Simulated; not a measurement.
# Calculated records

```cif
data_mg2cd3se5
_symmetry_space_group_name_H-M 'P 1'
_symmetry_Int_Tables_number 1
_cell_length_a 4.2310
_cell_length_b 4.2310
_cell_length_c 52.1016
_cell_angle_alpha 90.000
_cell_angle_beta 90.000
_cell_angle_gamma 120.000
_cell_volume 807.72
loop_
_atom_site_label
_atom_site_type_symbol
_atom_site_fract_x
_atom_site_fract_y
_atom_site_fract_z
_atom_site_occupancy
Cd1 Cd 0.98702 0.00362 0.00253 1
Se2 Se 0.99749 0.97737 0.05109 1
Cd3 Cd 0.33397 0.67804 0.06740 1
Se4 Se 0.30909 0.67219 0.11683 1
Cd5 Cd 0.66969 0.38250 0.13458 1
Se6 Se 0.68697 0.34744 0.18707 1
Cd7 Cd 0.00358 0.99313 0.20462 1
Se8 Se 0.97024 0.97734 0.25475 1
Cd9 Cd 0.34380 0.64949 0.27264 1
Se10 Se 0.30822 0.66162 0.32189 1
Cd11 Cd 0.65945 0.30801 0.34090 1
Se12 Se 0.65460 0.30271 0.38990 1
Cd13 Cd 0.00001 0.01014 0.40900 1
Se14 Se 0.97752 0.98040 0.45975 1
Cd15 Cd 0.31929 0.65072 0.47563 1
Se16 Se 0.36886 0.70196 0.52469 1
Cd17 Cd 0.65504 0.33325 0.54280 1
Se18 Se 0.67289 0.34100 0.59854 1
Mg19 Mg 0.00628 0.00319 0.61328 1
Se20 Se 0.03314 0.99490 0.66351 1
Mg21 Mg 0.31917 0.66933 0.67665 1
Se22 Se 0.35276 0.67858 0.72571 1
Mg23 Mg 0.65048 0.29657 0.74282 1
Se24 Se 0.66666 0.31904 0.78829 1
Mg25 Mg 0.02247 0.02975 0.80601 1
Se26 Se 0.95598 0.94586 0.85460 1
Mg27 Mg 0.32109 0.66615 0.87144 1
Se28 Se 0.31382 0.68556 0.92019 1
Mg29 Mg 0.67654 0.33670 0.93399 1
Se30 Se 0.64965 0.34135 0.98446 1
_calc_subject 'Localised basis functions on CdSe/MgSe superlattice along [111] (30 atoms)'
_calc_method 'Kohn-Sham DFT, PBE, PAW (set soft_2, large core), plane waves (and 3 further levels or steps)'
_calc_program 'unnamed code'
_calc_settings_of_one_run 'cutoff 420 eV, 4×4×1 k-mesh, Fermi-Dirac occupations, smearing width 0.05 eV, threads 4, repeats 1×1×1, PAW set soft 2'
_calc_cost '11 runs, 46 min in all on 4 threads of Arm Neoverse V1, shared host (the runs of this entry)'
_calc_notes 'The program’s warnings: datasets by core. The geometry was built by rule, was displaced at random and isn’t relaxed at this level: its force components are 0.57 eV/Å r.m.s. The host structure and its lattice constant were typed by rule, without a check against the phase diagram.'
_calc_free_energy_per_atom '-4151.0089 eV/atom'
_calc_density '4.815 g/cm³'
_calc_pressure '3.918 GPa'
_calc_r_m_s_force_component '0.5696 eV/Å'
_calc_spacing_of_highest_filled_and_lowest_empty_level '0.5984 eV'
_calc_wall_time_of_the_11_dft_runs '46 min'
```

[Logs are printed without paths, hosts, clocks, repeated set-up lines and the standing remarks that a program may print on its own settings, such as how far it seeks lower states.]

[Hosts, paths, dates, database ids (printed as entryN), source tags and the programs' standing remarks are cut or masked in the printed files.]
